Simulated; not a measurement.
# Simulated STM of 1T-MnI2, 2 layers, AB, part 2 of 4

Aim: Tersoff-Hamann images and vacuum spectra of 1T-MnI2, 2 layers, AB.

Plane-wave DFT, PBE-D3(BJ), built-in PAW (the session's first sound run).

So far. Step 2 (Relaxation): The lattice constant a goes from 3.798 to 4.075 Å.

**3. Band densities for the images**

This step: plane-wave DFT, PBE-D3(BJ), built-in PAW; Tersoff-Hamann images.

In the Tersoff-Hamann model the current follows the density of the states between the Fermi level and the bias, at the tip's place. That density is a faint tail, so the mesh is dense, empty bands are added and converged tightly, and narrow windows give the spectrum.

The cell differs from the one that the last finished run ended in (c 50.607 → 27.085 Å).

Contents of input.yaml:

```yaml
crystal:
  lattice:
    - [4.0746048676, 0.0, 0.0]
    - [-2.0373024338, 3.5287113258, 0.0]
    - [0.0, 0.0, 27.0847385641]
  atoms:
    - { symbol: I, position: [0.6666666667, 0.3333333333, 0.3138298706], spin: 0.11 }
    - { symbol: Mn, position: [0.0, 0.0, 0.3753182402], spin: 4.43 }
    - { symbol: I, position: [0.3333333333, 0.6666666667, 0.436621387], spin: 0.11 }
    - { symbol: I, position: [0.0, 0.0, 0.5633786134], spin: -0.11 }
    - { symbol: Mn, position: [0.3333333333, 0.6666666667, 0.6246817658], spin: -4.43 }
    - { symbol: I, position: [0.6666666667, 0.3333333333, 0.6861701294], spin: -0.11 }
magnetization:
  spin_polarized: true
kpoints:
  mp_grid: { grid: [18, 18, 1] }
hamiltonian:
  xc: pbe
  dispersion: d3bj
scf:
  occupations: { method: fermi_dirac, width: 0.05 }
  convergence: { dr2_threshold: 1.0e-09 }
  n_extra_bands: 13
efield:
  axis: 3
  dipole_correction: true
  ramp_position: 0.97
  ramp_width: 0.06
output:
  band_densities:
    - { e_range: [-0.8, 0] }
    - { e_range: [-2.0, 0] }
    - { e_range: [-3.0, 0] }
    - { e_range: [0, 0.8] }
    - { e_range: [0, 2.0] }
    - { e_range: [0, 3.0] }
    - { e_range: [-3.0, -2.8] }
    - { e_range: [-2.8, -2.6] }
    - { e_range: [-2.6, -2.4] }
    - { e_range: [-2.4, -2.2] }
    - { e_range: [-2.2, -2.0] }
    - { e_range: [-2.0, -1.8] }
    - { e_range: [-1.8, -1.6] }
    - { e_range: [-1.6, -1.4] }
    - { e_range: [-1.4, -1.2] }
    - { e_range: [-1.2, -1.0] }
    - { e_range: [-1.0, -0.8] }
    - { e_range: [-0.8, -0.6] }
    - { e_range: [-0.6, -0.4] }
    - { e_range: [-0.4, -0.2] }
    - { e_range: [-0.2, 0.0] }
    - { e_range: [0.0, 0.2] }
    - { e_range: [0.2, 0.4] }
    - { e_range: [0.4, 0.6] }
    - { e_range: [0.6, 0.8] }
    - { e_range: [0.8, 1.0] }
    - { e_range: [1.0, 1.2] }
    - { e_range: [1.2, 1.4] }
    - { e_range: [1.4, 1.6] }
    - { e_range: [1.6, 1.8] }
    - { e_range: [1.8, 2.0] }
    - { e_range: [2.0, 2.2] }
    - { e_range: [2.2, 2.4] }
    - { e_range: [2.4, 2.6] }
    - { e_range: [2.6, 2.8] }
    - { e_range: [2.8, 3.0] }
  band_residual_tolerance: 0.0001
  dos: { projected: true, e_range: [-5, 4] }
  write_potential: true
  write_density: true
  volumetric_format: npy
```

Launch:

```bash
$ dft run input.yaml --threads 4 --pin off --max-ram 6144MiB --backend cpu --events-out ev --progress --plain --runs-dir out
```

Numbers of over 12 decimals in the logs are rounded to 6 here.

What it wrote:

```text
[...]
Crystal: 6 atoms, lattice volume = 389.427 Å³
Basis set: ecut = 420 eV, 7555 PW (Γ)
Bands: 62, of which v1, the nominal top of the filled ones, is band 49 counted from 1 (48 counted from 0)
Symmetry: 6 space group operations
k-points: 37 of 324 (time reversal used)
[...]
Starting moments: Σ|m| = 9.3 μB on 6 of 6 sites
[...]
SCF iter   1: F=—  HF=-37852.438504 eV  |F-HF|=—  |Δ(HF+E_count)|=         —  Δρ=1.45e-2 (↑1.45e-2 ↓1.45e-2)  dr2=9.65e-1  dr2_m=4.54e-1  M=0.000 μB ∫|m|=9.964 μB  β_m=0.30  ethr=9.54e-4  p=0.000 e·Å  D=6.75e-14 V/Å  ΔV_dip=-0.00 eV  dr2_dipole=2.98e-12  V_vac-E_F(+/−)=4.97/4.97 eV  ⟨swp⟩=2.7  Hψ=28519  notcnv=0  defer=2
[...]
efield: sawtooth ramp at fractional position 0.9700 (set: `efield.ramp_position`, or a place that a band, a saddle search or an elastic batch's reference lends), width 0.0600; the density the first Hamiltonian is built on has a dipole p = 0.000 e·Å; the dipole correction subtracts the counter field D = 6.75e-14 V/Å, which shifts the + side's vacuum level by -0.00 eV against the − side's; the planar-averaged density in the ramp window peaks in size at 6.0e-6 e/Å³
[...]
SCF iter   2: F=—  HF=-37853.004735 eV  |F-HF|=—  |Δ(HF+E_count)|=   5.66e-1  Δρ=8.17e-3 (↑8.17e-3 ↓8.17e-3)  dr2=2.43e-1  dr2_m=1.65e-1  M=-0.000 μB ∫|m|=9.964 μB  β_m=0.30  ethr=9.54e-4  p=-0.000 e·Å  D=-3.81e-8 V/Å  ΔV_dip=0.00 eV  dr2_dipole=1.33e-10  V_vac-E_F(+/−)=4.81/4.81 eV  ⟨swp⟩=4.0  Hψ=7899  notcnv=0  defer=22  κ⁻¹=1.0e0(r=1)
density mixer auto → broyden: gapped, with many states about μ (density of states about μ 0.27 of a free-electron gas's, 84 screened modes)
SCF iter   3: F=—  HF=-37853.526848 eV  |F-HF|=—  |Δ(HF+E_count)|=   5.22e-1  Δρ=3.20e-3 (↑3.20e-3 ↓3.20e-3)  dr2=5.36e-2  dr2_m=2.21e-2  M=0.000 μB ∫|m|=9.964 μB  β_m=0.30  ethr=2.48e-4  p=-0.000 e·Å  D=-2.14e-6 V/Å  ΔV_dip=0.00 eV  dr2_dipole=1.27e-10  V_vac-E_F(+/−)=4.79/4.79 eV  ⟨swp⟩=3.5  Hψ=7486  notcnv=0  defer=342  κ⁻¹=3.3e-2(r=2)
[...]
SCF iter  14: F=-37853.694516 eV  HF=-37853.694516 eV  |F-HF|=8.73e-11  |Δ(HF+E_count)|=  5.38e-10  Δρ=1.11e-7 (↑1.10e-7 ↓1.11e-7)  dr2=2.41e-10  dr2_m=5.35e-12  M=0.000 μB ∫|m|=9.964 μB  ethr=1.00e-12  p=0.000 e·Å  D=3.20e-8 V/Å  ΔV_dip=-0.00 eV  dr2_dipole=9.68e-15  V_vac-E_F(+/−)=4.82/4.82 eV  ⟨swp⟩=14.7  Hψ=20988  notcnv=0
SCF 1 converged in 14 iterations: F = -37853.694516 eV  dr2 = 2.41e-10
[...]
this state was not tested for a lower state beside it, because the mixer in use, unlike msr1, does not test its closes by its own steps (another_mixer; see scf.mixing.algorithm and scf.lower_state_search)
SCF converged after 14 iterations
Magnetization: 0.0000 μB (49.0000 up, 49.0000 down)
Absolute magnetization: 9.9644 μB (∫|ρ↑−ρ↓|, with the PAW one-centre terms)
[...]
Per-site moments (μB) at R_I (Å): [(0.107926, 1.188951), (4.427184, 1.187756), (0.105149, 1.187756), (-0.105150, 1.187756), (-4.427184, 1.187756), (-0.107926, 1.188951)]
Free energy (F): -37853.694516 eV
[...]
Internal energy: -37853.694510 eV  (E = F + TS)
E sigma→0 (E₀):  -37853.694513 eV
Entropy (-TS):   -0.000005 eV (-0.001 meV/atom)
Fermi energy:    1.457115 eV
Dipole field:    D = -0.000000 V/Å  (p = -0.000000 e·Å, saw-weighted, corrected)
Work function:   Φ+ = 4.8214 eV   Φ− = 4.8214 eV
Levels:          The Fermi level and band energies are counted from a zero that moves with the ramp; work functions are not
[...]
--- Band table (eV; the first three rows and the last of 74) ---
  k-point 0 ↑: bands = [... 45 lower, 0.0989, 0.0989, 0.9675, 0.9675, 2.2976, 2.2976, 2.4160, 3.3545, ... 9 higher]
  k-point 1 ↑: bands = [... 45 lower, -0.0588, 0.0567, 0.8490, 0.9497, 2.3030, 2.3309, 2.4530, 3.2800, ... 9 higher]
  k-point 2 ↑: bands = [... 45 lower, -0.1612, -0.0546, 0.5733, 0.9050, 2.2852, 2.4159, 2.5502, 3.1392, ... 9 higher]
  k-point 36 ↓: bands = [... 45 lower, -1.1579, -1.1439, 0.2719, 0.2745, 2.5293, 2.7007, 2.7045, 3.1705, ... 9 higher]
--- Band densities, each state counted as filled ---
  window                                       electrons  max residual (eV)  cut levels
  e_range: [-0.8, 0]                 0.478395 + 0.478395             1.9e-6           0
  e_range: [-2, 0]                   2.737654 + 2.737654             1.9e-6           0
  e_range: [-3, 0]                   8.419753 + 8.419753             2.2e-6           0
  e_range: [0, 0.8]                  0.435185 + 0.435185             3.5e-5           0
  e_range: [0, 2]                    4.990741 + 4.990741             3.5e-5           0
  e_range: [0, 3]                    5.549383 + 5.549383             3.5e-5           0
  e_range: [-3, -2.8]                1.342593 + 1.342593             1.7e-6           0
  e_range: [-2.8, -2.6]              1.259259 + 1.259259             1.8e-6           0
  e_range: [-2.6, -2.4]              1.537037 + 1.537037             2.2e-6           0
  e_range: [-2.4, -2.2]              0.969136 + 0.969136             9.9e-7           0
  e_range: [-2.2, -2]                0.574074 + 0.574074             1.1e-6           0
  e_range: [-2, -1.8]                0.299383 + 0.299383             1.3e-6           0
  e_range: [-1.8, -1.6]              0.314815 + 0.314815             1.2e-6           0
  e_range: [-1.6, -1.4]              0.117284 + 0.117284             1.3e-6           0
  e_range: [-1.4, -1.2]              0.302469 + 0.302469             1.2e-6           0
  e_range: [-1.2, -1]                0.530864 + 0.530864             5.5e-7           0
  e_range: [-1, -0.8]                0.694444 + 0.694444             1.6e-6           0
  e_range: [-0.8, -0.6]              0.416667 + 0.416667             1.9e-6           0
  e_range: [-0.6, -0.4]              0.061728 + 0.061728             1.9e-6           0
  e_range: [-0.4, -0.2]              0.000000 + 0.000000                  -           0
  e_range: [-0.2, 0]                 0.000000 + 0.000000                  -           0
  e_range: [0, 0.2]                  0.000000 + 0.000000                  -           0
  e_range: [0.2, 0.4]                0.000000 + 0.000000                  -           0
  e_range: [0.4, 0.6]                0.120370 + 0.120370             3.5e-5           0
  e_range: [0.6, 0.8]                0.314815 + 0.314815             3.2e-5           0
  e_range: [0.8, 1]                  0.638889 + 0.638889             3.5e-5           0
  e_range: [1, 1.2]                  0.543210 + 0.543210             3.1e-5           0
  e_range: [1.2, 1.4]                1.382716 + 1.382716             3.4e-5           0
  e_range: [1.4, 1.6]                0.148148 + 0.148148             2.8e-5           0
  e_range: [1.6, 1.8]                0.993827 + 0.993827             3.5e-5           0
  e_range: [1.8, 2]                  0.848765 + 0.848765             2.9e-5           0
  e_range: [2, 2.2]                  0.018519 + 0.018519             1.8e-5           0
  e_range: [2.2, 2.4]                0.111111 + 0.111111             1.8e-5           0
  e_range: [2.4, 2.6]                0.092593 + 0.092593             2.6e-5           0
  e_range: [2.6, 2.8]                0.095679 + 0.095679             1.3e-5           0
  e_range: [2.8, 3]                  0.240741 + 0.240741             2.0e-5           0
```

Elapsed: 2.7 min, on 4 threads of Arm Neoverse N1, shared host; peak memory 2.1 GiB.

Numbers from this step:

```
dipole along the normal  : -1.35e-7 e·Å
decay constant at -0.8 V : 1.382 Å⁻¹
decay constant at -2 V   : 1.354 Å⁻¹
decay constant at -3 V   : 1.413 Å⁻¹
decay constant at +0.8 V : 1.208 Å⁻¹
decay constant at +2 V   : 1.038 Å⁻¹
decay constant at +3 V   : 0.8994 Å⁻¹
```

Tip height over the top atom over a1 and a2. Constant current at the density 7.727e-04 e/Å^3, sample bias +3 V.

Values in Å, 12 rows by 16 columns, each cell a mean:
```
2.47 2.47 2.47 2.47 2.47 2.47 2.46 2.46 2.46 2.46 2.47 2.47 2.47 2.47 2.47 2.47
2.48 2.47 2.45 2.43 2.41 2.40 2.39 2.39 2.39 2.41 2.43 2.45 2.46 2.48 2.48 2.49
2.49 2.46 2.42 2.38 2.34 2.32 2.31 2.32 2.35 2.39 2.43 2.47 2.49 2.51 2.52 2.51
2.50 2.45 2.40 2.34 2.29 2.27 2.27 2.31 2.37 2.42 2.47 2.51 2.54 2.55 2.55 2.53
2.50 2.45 2.39 2.33 2.28 2.28 2.31 2.37 2.43 2.49 2.53 2.56 2.57 2.57 2.56 2.54
2.50 2.44 2.39 2.34 2.32 2.34 2.39 2.45 2.50 2.54 2.57 2.59 2.59 2.59 2.57 2.54
2.50 2.45 2.40 2.38 2.38 2.42 2.47 2.52 2.55 2.58 2.59 2.60 2.60 2.59 2.57 2.54
2.50 2.46 2.43 2.42 2.45 2.49 2.53 2.56 2.58 2.60 2.60 2.60 2.60 2.59 2.57 2.54
2.50 2.47 2.45 2.47 2.50 2.53 2.56 2.58 2.60 2.60 2.60 2.60 2.60 2.58 2.56 2.53
2.49 2.47 2.47 2.50 2.53 2.55 2.57 2.59 2.59 2.59 2.59 2.59 2.58 2.57 2.55 2.52
2.47 2.47 2.48 2.51 2.53 2.55 2.56 2.57 2.57 2.57 2.57 2.56 2.55 2.54 2.51 2.49
2.46 2.47 2.48 2.50 2.51 2.52 2.53 2.53 2.53 2.53 2.53 2.52 2.51 2.50 2.48 2.47
```
Columns: a1 from 0 to 0.967; rows upwards: a2 from 0 to 0.967.

Tip height over the top atom over a1 and a2. Constant current at the density 1.005e-05 e/Å^3, sample bias -0.8 V, tip polarisation 0.4 along the up spin.

Values in Å, 12 rows by 16 columns, each cell a mean:
```
2.06 2.17 2.29 2.39 2.46 2.51 2.53 2.55 2.54 2.52 2.49 2.43 2.35 2.25 2.13 2.04
2.28 2.29 2.31 2.34 2.37 2.39 2.40 2.41 2.40 2.38 2.35 2.33 2.31 2.29 2.28 2.28
2.45 2.41 2.35 2.28 2.22 2.18 2.17 2.19 2.24 2.30 2.36 2.41 2.45 2.47 2.48 2.47
2.54 2.48 2.38 2.25 2.08 1.94 1.99 2.16 2.31 2.43 2.50 2.55 2.58 2.59 2.59 2.57
2.58 2.51 2.41 2.24 2.06 2.02 2.19 2.37 2.49 2.57 2.61 2.63 2.63 2.63 2.63 2.62
2.59 2.52 2.40 2.26 2.17 2.26 2.41 2.52 2.60 2.63 2.63 2.62 2.61 2.62 2.63 2.63
2.59 2.50 2.38 2.29 2.32 2.44 2.54 2.61 2.63 2.61 2.57 2.54 2.55 2.59 2.63 2.63
2.56 2.46 2.35 2.34 2.43 2.53 2.60 2.63 2.61 2.55 2.47 2.46 2.53 2.60 2.63 2.62
2.49 2.37 2.32 2.39 2.50 2.59 2.63 2.63 2.59 2.52 2.48 2.52 2.59 2.63 2.63 2.58
2.37 2.26 2.30 2.42 2.53 2.60 2.63 2.63 2.60 2.57 2.58 2.61 2.63 2.63 2.58 2.50
2.15 2.14 2.28 2.43 2.54 2.60 2.63 2.63 2.63 2.63 2.63 2.63 2.61 2.56 2.46 2.32
1.95 2.09 2.28 2.42 2.52 2.58 2.61 2.62 2.62 2.62 2.60 2.57 2.51 2.42 2.27 2.08
```
Columns: a1 from 0 to 0.967; rows upwards: a2 from 0 to 0.967.

Tip height over the top atom over a1 and a2. Constant current at the density 1.004e-03 e/Å^3, sample bias -3 V, tip polarisation 0.4 along the up spin.

Values in Å, 12 rows by 16 columns, each cell a mean:
```
1.99 2.04 2.13 2.22 2.31 2.37 2.42 2.44 2.43 2.40 2.35 2.28 2.19 2.10 2.02 1.98
2.13 2.13 2.13 2.16 2.19 2.22 2.24 2.24 2.23 2.20 2.17 2.15 2.14 2.14 2.14 2.14
2.30 2.24 2.17 2.10 2.04 2.00 2.00 2.01 2.06 2.12 2.18 2.25 2.30 2.34 2.35 2.33
2.41 2.33 2.21 2.07 1.93 1.84 1.87 1.99 2.13 2.26 2.36 2.44 2.49 2.51 2.51 2.48
2.50 2.38 2.24 2.07 1.91 1.89 2.02 2.20 2.36 2.47 2.56 2.62 2.65 2.65 2.63 2.58
2.53 2.40 2.24 2.07 1.99 2.08 2.24 2.40 2.53 2.63 2.69 2.73 2.74 2.73 2.69 2.63
2.51 2.37 2.21 2.10 2.13 2.28 2.43 2.56 2.67 2.74 2.78 2.80 2.80 2.77 2.71 2.63
2.46 2.30 2.17 2.15 2.26 2.41 2.55 2.66 2.74 2.80 2.82 2.83 2.81 2.76 2.69 2.59
2.35 2.20 2.14 2.22 2.36 2.51 2.62 2.71 2.78 2.81 2.82 2.81 2.77 2.71 2.62 2.50
2.21 2.10 2.13 2.27 2.42 2.55 2.65 2.72 2.76 2.78 2.78 2.75 2.69 2.61 2.50 2.36
2.04 2.03 2.14 2.29 2.43 2.54 2.62 2.67 2.70 2.71 2.68 2.63 2.56 2.46 2.33 2.17
1.94 2.00 2.14 2.27 2.39 2.48 2.55 2.59 2.60 2.59 2.55 2.48 2.39 2.27 2.13 2.00
```
Columns: a1 from 0 to 0.967; rows upwards: a2 from 0 to 0.967.

Tip height over the top atom over a1 and a2. Constant current at the density 1.556e-05 e/Å^3, sample bias -3 V.

Values in Å, 12 rows by 16 columns, each cell a mean:
```
3.85 3.86 3.88 3.91 3.94 3.96 3.98 3.98 3.98 3.97 3.95 3.93 3.90 3.88 3.86 3.85
3.88 3.89 3.89 3.90 3.90 3.91 3.91 3.92 3.91 3.91 3.90 3.89 3.89 3.89 3.88 3.88
3.93 3.92 3.90 3.88 3.87 3.86 3.86 3.86 3.87 3.89 3.90 3.92 3.93 3.94 3.95 3.94
3.98 3.94 3.91 3.87 3.84 3.83 3.83 3.86 3.89 3.92 3.96 3.99 4.01 4.01 4.01 4.00
4.01 3.96 3.91 3.87 3.84 3.84 3.86 3.90 3.95 4.00 4.04 4.07 4.08 4.08 4.07 4.05
4.02 3.97 3.91 3.87 3.86 3.87 3.92 3.97 4.03 4.07 4.10 4.12 4.13 4.12 4.10 4.07
4.02 3.96 3.91 3.88 3.89 3.93 3.98 4.04 4.09 4.13 4.16 4.17 4.16 4.15 4.12 4.07
3.99 3.94 3.90 3.90 3.92 3.98 4.03 4.09 4.13 4.16 4.18 4.18 4.17 4.14 4.10 4.05
3.95 3.91 3.89 3.91 3.96 4.01 4.07 4.12 4.15 4.17 4.18 4.17 4.15 4.11 4.07 4.01
3.90 3.88 3.89 3.92 3.97 4.03 4.08 4.12 4.14 4.16 4.15 4.14 4.11 4.06 4.01 3.95
3.86 3.86 3.88 3.93 3.98 4.03 4.07 4.09 4.11 4.11 4.10 4.07 4.04 3.99 3.94 3.89
3.84 3.85 3.88 3.92 3.97 4.00 4.03 4.05 4.06 4.05 4.03 4.00 3.97 3.92 3.88 3.85
```
Columns: a1 from 0 to 0.967; rows upwards: a2 from 0 to 0.967.

Density over a1 and a2. Constant height 4 Å over the top atom, sample bias +3 V.

Values in units of 1e-5 e/Å³, 12 rows by 16 columns, each cell a mean:
```
5.2 5.1 5.1 5.0 4.9 4.9 4.8 4.8 4.8 4.8 4.9 5.0 5.0 5.1 5.2 5.2
5.1 5.1 5.0 4.9 4.8 4.8 4.7 4.7 4.7 4.8 4.9 5.0 5.0 5.1 5.1 5.1
5.0 5.0 4.9 4.8 4.7 4.6 4.6 4.7 4.7 4.8 4.9 5.0 5.0 5.1 5.1 5.1
4.9 4.9 4.8 4.7 4.6 4.6 4.6 4.6 4.7 4.8 4.9 5.0 5.0 5.0 5.0 5.0
4.9 4.8 4.7 4.7 4.6 4.6 4.6 4.7 4.8 4.8 4.9 5.0 5.0 5.0 5.0 4.9
4.8 4.8 4.7 4.7 4.7 4.7 4.7 4.8 4.8 4.9 4.9 4.9 4.9 4.9 4.9 4.9
4.8 4.8 4.8 4.8 4.8 4.8 4.8 4.8 4.9 4.9 4.9 4.9 4.9 4.9 4.9 4.9
4.9 4.9 4.9 4.9 4.9 4.9 4.9 4.9 4.9 4.9 4.9 4.9 4.9 4.9 4.9 4.9
5.0 5.0 5.0 5.0 5.0 5.0 5.0 4.9 4.9 4.9 4.9 4.9 4.9 4.9 5.0 5.0
5.1 5.1 5.1 5.1 5.1 5.0 5.0 4.9 4.9 4.9 4.9 4.9 5.0 5.0 5.0 5.1
5.2 5.2 5.1 5.1 5.1 5.0 5.0 4.9 4.9 4.9 4.9 5.0 5.0 5.1 5.1 5.1
5.2 5.2 5.1 5.1 5.0 5.0 4.9 4.9 4.8 4.9 4.9 5.0 5.0 5.1 5.1 5.2
```
Columns: a1 from 0 to 0.967; rows upwards: a2 from 0 to 0.967.

The local density of states 4 A over the top atom by energy, zero at the Fermi level of the run, which the smearing sets inside the gap; values in e/(Å³ eV):

| energy (eV) | mean over the cell | over I (atom 6) | over Mn (atom 5) |
| --- | --- | --- | --- |
| -2.90 | 3.8e-6 | 7.0e-6 | 1.9e-6 |
| -2.70 | 6.6e-6 | 1.4e-5 | 3.0e-6 |
| -2.50 | 7.1e-6 | 1.6e-5 | 2.9e-6 |
| -2.30 | 1.2e-5 | 2.2e-5 | 7.4e-6 |
| -2.10 | 1.1e-5 | 1.7e-5 | 8.2e-6 |
| -1.90 | 5.6e-6 | 7.7e-6 | 4.5e-6 |
| -1.70 | 3.3e-6 | 5.0e-6 | 2.4e-6 |
| -1.50 | 2.4e-7 | 3.0e-7 | 2.0e-7 |
| -1.30 | 3.7e-6 | 5.6e-6 | 1.9e-6 |
| -1.10 | 1.3e-5 | 1.9e-5 | 9.7e-6 |
| -0.90 | 1.1e-5 | 2.2e-5 | 7.4e-6 |
| -0.70 | 9.4e-7 | 1.1e-6 | 7.1e-7 |
| -0.50 | 2.8e-8 | 1.5e-8 | 1.4e-8 |
| -0.30 | 0 | 0 | 0 |
| -0.10 | 0 | 0 | 0 |
| 0.10 | 0 | 0 | 0 |
| 0.30 | 0 | 0 | 0 |
| 0.50 | 5.6e-7 | 1.2e-6 | 1.5e-7 |
| 0.70 | 2.1e-6 | 3.5e-6 | 1.2e-6 |
| 0.90 | 4.1e-6 | 6.6e-6 | 2.5e-6 |
| 1.10 | 9.5e-6 | 1.2e-5 | 7.8e-6 |
| 1.30 | 1.2e-5 | 1.7e-5 | 1.0e-5 |
| 1.50 | 1.1e-5 | 1.1e-5 | 1.0e-5 |
| 1.70 | 3.9e-5 | 3.9e-5 | 3.4e-5 |
| 1.90 | 2.2e-5 | 3.6e-5 | 2.1e-5 |
| 2.10 | 1.1e-6 | 9.4e-7 | 7.6e-7 |
| 2.30 | 1.1e-5 | 5.0e-6 | 6.7e-6 |
| 2.50 | 9.9e-6 | 4.5e-6 | 7.5e-6 |
| 2.70 | 2.2e-5 | 1.7e-5 | 2.1e-5 |
| 2.90 | 1.0e-4 | 9.1e-5 | 1.1e-4 |

Spin polarisation of the vacuum states at 4 A against energy, zero at the Fermi level of the run, which the smearing sets inside the gap:

| energy (eV) | mean over the cell | over I (atom 6) | over Mn (atom 5) |
| --- | --- | --- | --- |
| -2.90 | 0.420 | 0.316 | 0.566 |
| -2.70 | 0.183 | 0.180 | 0.140 |
| -2.50 | 0.229 | 0.384 | -0.0254 |
| -2.30 | 0.0406 | 0.149 | -0.0528 |
| -2.10 | -0.184 | -0.101 | -0.241 |
| -1.90 | 0.0170 | 0.109 | -0.0317 |
| -1.70 | 0.511 | 0.529 | 0.534 |
| -1.50 | 0.511 | 0.539 | 0.520 |
| -1.30 | -0.967 | -0.959 | -0.962 |
| -1.10 | -0.948 | -0.940 | -0.955 |
| -0.90 | -0.967 | -0.974 | -0.964 |
| -0.70 | -0.910 | -0.889 | -0.901 |
| -0.50 | -0.921 | -0.805 | -0.878 |
| -0.30 | - | - | - |
| -0.10 | - | - | - |
| 0.10 | - | - | - |
| 0.30 | - | - | - |
| 0.50 | 0.977 | 0.993 | 0.943 |
| 0.70 | 0.990 | 0.995 | 0.989 |
| 0.90 | 0.979 | 0.984 | 0.972 |
| 1.10 | 0.977 | 0.977 | 0.976 |
| 1.30 | 0.983 | 0.982 | 0.982 |
| 1.50 | 0.970 | 0.959 | 0.973 |
| 1.70 | 0.966 | 0.955 | 0.969 |
| 1.90 | 0.962 | 0.975 | 0.955 |
| 2.10 | -0.388 | 0.300 | -0.0754 |
| 2.30 | -0.871 | -0.819 | -0.846 |
| 2.50 | -0.897 | -0.890 | -0.896 |
| 2.70 | -0.810 | -0.772 | -0.810 |
| 2.90 | -0.785 | -0.760 | -0.802 |

States from 0 to 0.8 eV. The planar mean of the window's density by height over the top atom:

| height over the top atom (Å) | planar mean of the window's density (e/Å³) |
| --- | --- |
| 1.50 | 2.0e-4 |
| 1.75 | 1.1e-4 |
| 2.00 | 6.4e-5 |
| 2.25 | 3.5e-5 |
| 2.50 | 2.0e-5 |
| 2.75 | 1.1e-5 |
| 3.00 | 5.9e-6 |
| 3.25 | 3.3e-6 |
| 3.50 | 1.8e-6 |
| 3.75 | 9.8e-7 |
| 4.00 | 5.4e-7 |
| 4.25 | 2.9e-7 |
| 4.50 | 1.6e-7 |
| 4.75 | 8.7e-8 |
| 5.00 | 4.8e-8 |
| 5.25 | 2.6e-8 |
| 5.50 | 1.4e-8 |
| 5.75 | 7.8e-9 |
| 6.00 | 4.3e-9 |
| 6.25 | 2.4e-9 |
| 6.50 | 1.3e-9 |
| 6.75 | 7.2e-10 |

Projected DOS per atom over height of the atomic layer and energy from the Fermi level. Layers: I Mn I I Mn I from below.

Ten even steps from '_' (0.0 states/eV) to '@' (4.0 states/eV), each cell a mean:
```
____________
__..____..__
__..____..__
____________
__..____..__
__%%____%%__
__@@____@@__
__++____++__
__..____..__
____________
____________
............
::::::::::::
..________..
::__::::__::
++--++++--++
==**====**==
--##----##--
..::....::..
--**----**--
--::----::--
::..::::..::
```
Columns: height of the atomic layer (Å) from 8.5 to 18.6 (not evenly spaced); rows upwards: energy from the Fermi level (eV) from -4.97 to 3.92.

(Part 2 of 4 ends here.)

[Logs are printed without paths, hosts, clocks, repeated set-up lines and the standing remarks that a program may print on its own settings, such as how far it seeks lower states.]

[Hosts, paths, dates, database ids (printed as entryN), source tags and the programs' standing remarks are cut or masked in the printed files.]
